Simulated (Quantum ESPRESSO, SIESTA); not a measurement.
# fcc Al: electronic free energy of the static lattice less the lowest against volume, fitted and tested on a withheld row

System: fcc Al, 1 Al in the cell, space group Fm-3m.

Method: Kohn-Sham DFT, PBEsol, GBRV 1.5 ultrasoft pseudopotentials, plane waves (Quantum ESPRESSO 7.5). Settings shared by all rows: setting pp gbrv-pbesol-1.5, setting xc PBEsol, setting ecut 45, setting ecutrho 270, setting stress on, setting alpha 0.3, setting mix plain, setting width 0.1, setting sym 1, setting ε 1.00e-8, setting k (13, 13, 13), 13×13×13 k-mesh.

Each row is one run; the cell is scaled evenly and the fractional positions agree within 0.0002.

The table, with one value held back (times on 2 MPI ranks of Arm Neoverse N1, shared host):

| volume (Å³/atom) | electronic free energy of the static lattice less the lowest (meV/atom) | time |
| --- | --- | --- |
| 15.166 | ? | 3.4 s |
| 15.496 | 7.47 | 3.5 s |
| 15.825 | 1.79 | 3.6 s |
| 16.155 | 0.00 | 3.5 s |
| 16.485 | 1.67 | 3.5 s |
| 16.815 | 6.44 | 3.5 s |
| 17.144 | 13.94 | 3.5 s |
| 17.474 | 23.89 | 3.5 s |
| 17.804 | 36.00 | 3.5 s |

**Question.** Fit the rows given and predict the electronic free energy of the static lattice less the lowest at volume = 15.166 Å³/atom.

**Law.** Energy against volume follows the Birch–Murnaghan form, which is a polynomial in the Eulerian strain: third order, a cubic in t = (V/16.485)^(−2/3) − 1. In symbols, E = c0 + c1 t + c2 t² + c3 t³, with electronic free energy of the static lattice less the lowest in meV/atom.

**Fit.** Least squares on 8 rows gives c0 = 1.6754, c1 = -246.274, c2 = 8970.74 and c3 = 3485.42.

| volume (Å³/atom) | t | computed | fit | computed − fit |
| --- | --- | --- | --- | --- |
| 15.496 | 0.042108 | 7.47 | 7.472 | -0.002 |
| 15.825 | 0.027614 | 1.79 | 1.789 | 0.001 |
| 16.155 | 0.013572 | 0.00 | -0.006 | 0.006 |
| 16.485 | 0 | 1.67 | 1.675 | -0.005 |
| 16.815 | -0.013127 | 6.44 | 6.446 | -0.006 |
| 17.144 | -0.025793 | 13.94 | 13.936 | 0.004 |
| 17.474 | -0.038097 | 23.89 | 23.885 | 0.005 |
| 17.804 | -0.05002 | 36.00 | 36.003 | -0.003 |

The slope vanishes at t = 0.01362, so the minimum lies at V = 16.485 × (1 + t)^(−3/2) = 16.15 Å³/atom. There B = V d²E/dV² = (4/9)(1 + t)² (d²E/dt²) / V = 82.5 GPa.

**Prediction.** At volume = 15.166 Å³/atom, t = 0.057171, so the law predicts 17.568 meV/atom. The computed value is 17.51 meV/atom, 0.058 below the prediction. The row lies beyond the fitted rows, so this is an extrapolation. The miss is 13 times the rms residual of the fit, 0.004.

[Hosts, paths, dates, database ids (printed as entryN), source tags and the programs' standing remarks are cut or masked in the printed files.]
